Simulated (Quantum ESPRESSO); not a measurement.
# O on fcc sites of Ni(111): a series in the coverage, part 7 of 11

Wanted: a table for O on fcc sites of Ni(111) against the coverage, and what can be fitted to it.

Quantum ESPRESSO 7.5; plane-wave DFT, PBE, GBRV ultrasoft pseudopotentials.

So far. Step 6 (SCF with pw.x, 0 ML): Inside the slab this potential holds the local part of the pseudopotentials, which can be repulsive at the nuclei; only its value in the vacuum has a meaning of its own. Step 7 (Relaxation with pw.x, 0.1667 ML): The relaxation lowers the energy by 7 meV an atom. On the free atoms the largest force ends at 0.052 eV/Å.

### 8. SCF with pw.x, 0.1667 ML

The input, m1.esm.in:

```
&control
  prefix = 'm1.esm'
  outdir = './out'
  pseudo_dir = './pseudo'
  calculation = 'scf'
  tprnfor = .true.
/
&system
  ibrav = 0
  nat = 19
  ntyp = 2
  ecutwfc = 40
  ecutrho = 200
  occupations = 'smearing'
  smearing = 'mv'
  degauss = 0.02
  assume_isolated = 'esm'
  esm_bc = 'bc1'
  nspin = 2
  starting_magnetization(1) = 0.12
/
&electrons
  conv_thr = 1e-07
  mixing_beta = 0.25
  electron_maxstep = 160
  mixing_mode = 'local-TF'
  mixing_ndim = 12
/
ATOMIC_SPECIES
  Ni  58.6934  ni_pbe_v1.4.uspp.F.UPF
  O   15.9990  o_pbe_v1.2.uspp.F.UPF
CELL_PARAMETERS angstrom
  7.46185267399947 0.00000000000000 0.00000000000000
  2.48728422466649 4.30810264998692 0.00000000000000
  0.00000000000000 0.00000000000000 19.29406685447100
ATOMIC_POSITIONS crystal
  Ni  0.000000000000 0.000000000000 -0.135245677450
  Ni  0.000000000000 0.500000000000 -0.135245677450
  Ni  0.333333333300 0.000000000000 -0.135245677450
  Ni  0.333333333300 0.500000000000 -0.135245677450
  Ni  0.666666666700 0.000000000000 -0.135245677450
  Ni  0.666666666700 0.500000000000 -0.135245677450
  Ni  0.111111111100 0.166666666700 -0.029987461050
  Ni  0.111111111100 0.666666666700 -0.029987461050
  Ni  0.444444444500 0.166666666700 -0.029987461050
  Ni  0.444444444500 0.666666666700 -0.029987461050
  Ni  0.777777777800 0.166666666700 -0.029987461050
  Ni  0.777777777800 0.666666666700 -0.029987461050
  Ni  0.885385457100 0.830824881800 0.077524631450
  Ni  0.886372045300 0.340855951200 0.077558917950
  Ni  0.227209539400 0.829968793700 0.077979256250
  Ni  0.229126080200 0.327564998600 0.072624195850
  Ni  0.556513159200 0.832024586300 0.072549110650
  Ni  0.549209575600 0.338478897200 0.072711639150
  O   -0.000475859400 0.000236489500 0.135245677450
K_POINTS automatic
  4 5 1 0 0 0
```

Started as:

```sh
$ OMP_NUM_THREADS=1 mpirun -n 16 pw.x -nk 1 -in m1.esm.in > m1.esm.out
```

Log:

```text
[banner, memory and clock lines left out]
Program PWSCF v.7.5 starts
[...]
number of electrons       =       330.00
     number of Kohn-Sham states=          198
     kinetic-energy cutoff     =      40.0000  Ry
     charge density cutoff     =     200.0000  Ry
[...]
number of k points=    11  Marzari-Vanderbilt smearing, width (Ry)=  0.0200
[...]
Dense  grid:   199767 G-vectors     FFT dimensions: (  64,  45, 180)
[...]
negative rho (up, down):  5.687E-03 4.430E-03
     Starting wfcs are  238 randomized atomic wfcs
[...]
negative rho (up, down):  5.774E-01 6.973E-01
[...]
estimated scf accuracy    <    2038.66867502 Ry
     total magnetization       =     4.90 Bohr mag/cell
     absolute magnetization    =     5.67 Bohr mag/cell
[...]
negative rho (up, down):  3.727E-01 4.874E-01
[...]
estimated scf accuracy    <    6159.11218371 Ry
     total magnetization       =     7.47 Bohr mag/cell
     absolute magnetization    =     8.41 Bohr mag/cell
[...]
negative rho (up, down):  9.573E-01 1.140E+00
[...]
estimated scf accuracy    <    2295.95987547 Ry
     total magnetization       =     6.57 Bohr mag/cell
     absolute magnetization    =    10.90 Bohr mag/cell
[...]
negative rho (up, down):  1.400E+00 1.551E+00
[...]
estimated scf accuracy    <     875.52929442 Ry
     total magnetization       =     8.95 Bohr mag/cell
     absolute magnetization    =    12.99 Bohr mag/cell
[...]
negative rho (up, down):  1.234E+00 1.317E+00
[...]
estimated scf accuracy    <     183.78990294 Ry
     total magnetization       =    13.35 Bohr mag/cell
     absolute magnetization    =    16.79 Bohr mag/cell
[...]
negative rho (up, down):  1.166E+00 1.212E+00
[...]
estimated scf accuracy    <     335.55306463 Ry
     total magnetization       =    15.76 Bohr mag/cell
     absolute magnetization    =    19.51 Bohr mag/cell
[...]
negative rho (up, down):  1.165E+00 1.211E+00
[...]
estimated scf accuracy    <     387.06686665 Ry
     total magnetization       =    17.12 Bohr mag/cell
     absolute magnetization    =    21.05 Bohr mag/cell
[...]
negative rho (up, down):  1.171E+00 1.227E+00
[...]
estimated scf accuracy    <     396.13447127 Ry
     total magnetization       =    17.24 Bohr mag/cell
     absolute magnetization    =    21.11 Bohr mag/cell
[...]
negative rho (up, down):  1.169E+00 1.231E+00
[...]
estimated scf accuracy    <     391.48850728 Ry
     total magnetization       =    17.43 Bohr mag/cell
     absolute magnetization    =    21.44 Bohr mag/cell
[...]
negative rho (up, down):  1.162E+00 1.214E+00
[...]
estimated scf accuracy    <     412.07696372 Ry
     total magnetization       =    16.82 Bohr mag/cell
     absolute magnetization    =    20.86 Bohr mag/cell
[...]
negative rho (up, down):  1.139E+00 1.206E+00
[...]
estimated scf accuracy    <     404.76625165 Ry
     total magnetization       =    17.65 Bohr mag/cell
     absolute magnetization    =    21.69 Bohr mag/cell
[...]
negative rho (up, down):  1.171E+00 1.615E+00
[...]
estimated scf accuracy    <     410.35196062 Ry
     total magnetization       =    18.97 Bohr mag/cell
     absolute magnetization    =    23.08 Bohr mag/cell
[...]
negative rho (up, down):  1.915E-03 1.403E-03
[...]
estimated scf accuracy    <       0.00008630 Ry
     total magnetization       =   -13.07 Bohr mag/cell
     absolute magnetization    =    14.94 Bohr mag/cell
[...]
negative rho (up, down):  1.958E-03 1.427E-03
[...]
estimated scf accuracy    <       0.00003900 Ry
     total magnetization       =   -13.07 Bohr mag/cell
     absolute magnetization    =    14.94 Bohr mag/cell
[...]
negative rho (up, down):  1.951E-03 1.459E-03
[...]
estimated scf accuracy    <       0.00000503 Ry
     total magnetization       =   -13.07 Bohr mag/cell
     absolute magnetization    =    14.94 Bohr mag/cell
[...]
negative rho (up, down):  1.812E-03 1.439E-03
[...]
estimated scf accuracy    <       0.00000377 Ry
     total magnetization       =   -13.07 Bohr mag/cell
     absolute magnetization    =    14.95 Bohr mag/cell
[...]
negative rho (up, down):  1.767E-03 1.421E-03
[...]
estimated scf accuracy    <       0.00000156 Ry
     total magnetization       =   -13.07 Bohr mag/cell
     absolute magnetization    =    14.95 Bohr mag/cell
[...]
negative rho (up, down):  1.724E-03 1.376E-03
[...]
estimated scf accuracy    <       0.00000115 Ry
     total magnetization       =   -13.07 Bohr mag/cell
     absolute magnetization    =    14.95 Bohr mag/cell
[...]
negative rho (up, down):  1.690E-03 1.315E-03
[...]
estimated scf accuracy    <       0.00000057 Ry
     total magnetization       =   -13.07 Bohr mag/cell
     absolute magnetization    =    14.95 Bohr mag/cell
[...]
negative rho (up, down):  1.674E-03 1.296E-03
[...]
estimated scf accuracy    <       0.00000053 Ry
     total magnetization       =   -13.07 Bohr mag/cell
     absolute magnetization    =    14.95 Bohr mag/cell
[...]
negative rho (up, down):  1.686E-03 1.304E-03
[...]
estimated scf accuracy    <       0.00000024 Ry
     total magnetization       =   -13.07 Bohr mag/cell
     absolute magnetization    =    14.94 Bohr mag/cell
[...]
negative rho (up, down):  1.764E-03 1.382E-03
[...]
the Fermi energy is    -5.2982 ev
!    total energy              =   -6210.74566676 Ry
     estimated scf accuracy    <       0.00000009 Ry
     smearing contrib. (-TS)   =      -0.00105858 Ry
     internal energy E=F+TS    =   -6210.74460819 Ry
[...]
one-electron contribution =   41265.63979680 Ry
     hartree contribution      =  -20697.37065386 Ry
     xc contribution           =    -646.67174127 Ry
     ewald contribution        =  -26132.34200986 Ry
     total magnetization       =   -13.07 Bohr mag/cell
     absolute magnetization    =    14.94 Bohr mag/cell
     convergence has been achieved in  94 iterations
     negative rho (up, down):  1.764E-03 1.382E-03
[...]
Total force =     0.027076     Total SCF correction =     0.002350
[...]
```

The job ended after 35 min (16 MPI ranks of Arm Neoverse V2, shared host; peak memory 3.4 GiB; 9.5 h of CPU time).

Numbers from this step:

```
free energy                                                    : -84501.4996 eV
Fermi energy                                                   : -5.298 eV
magnetization                                                  : -13.07 μB
vacuum line at the lower end of the cell, over the Fermi level : 5.081 eV
vacuum line at the upper end of the cell, over the Fermi level : 5.516 eV
```

Inside the slab this potential holds the local part of the pseudopotentials, which can be repulsive at the nuclei; only its value in the vacuum has a meaning of its own.

(Part 7 of 11 ends here.)

[Logs are printed without paths, hosts, clocks, repeated set-up lines and the standing remarks that a program may print on its own settings, such as how far it seeks lower states.]

[Hosts, paths, dates, database ids (printed as entryN), source tags and the programs' standing remarks are cut or masked in the printed files.]

[Maps of the electrostatic potential energy from the unnamed code leave out the sawtooth potential of an applied field or a dipole correction, so their vacuum need not be flat; planar profiles and work functions include it.]
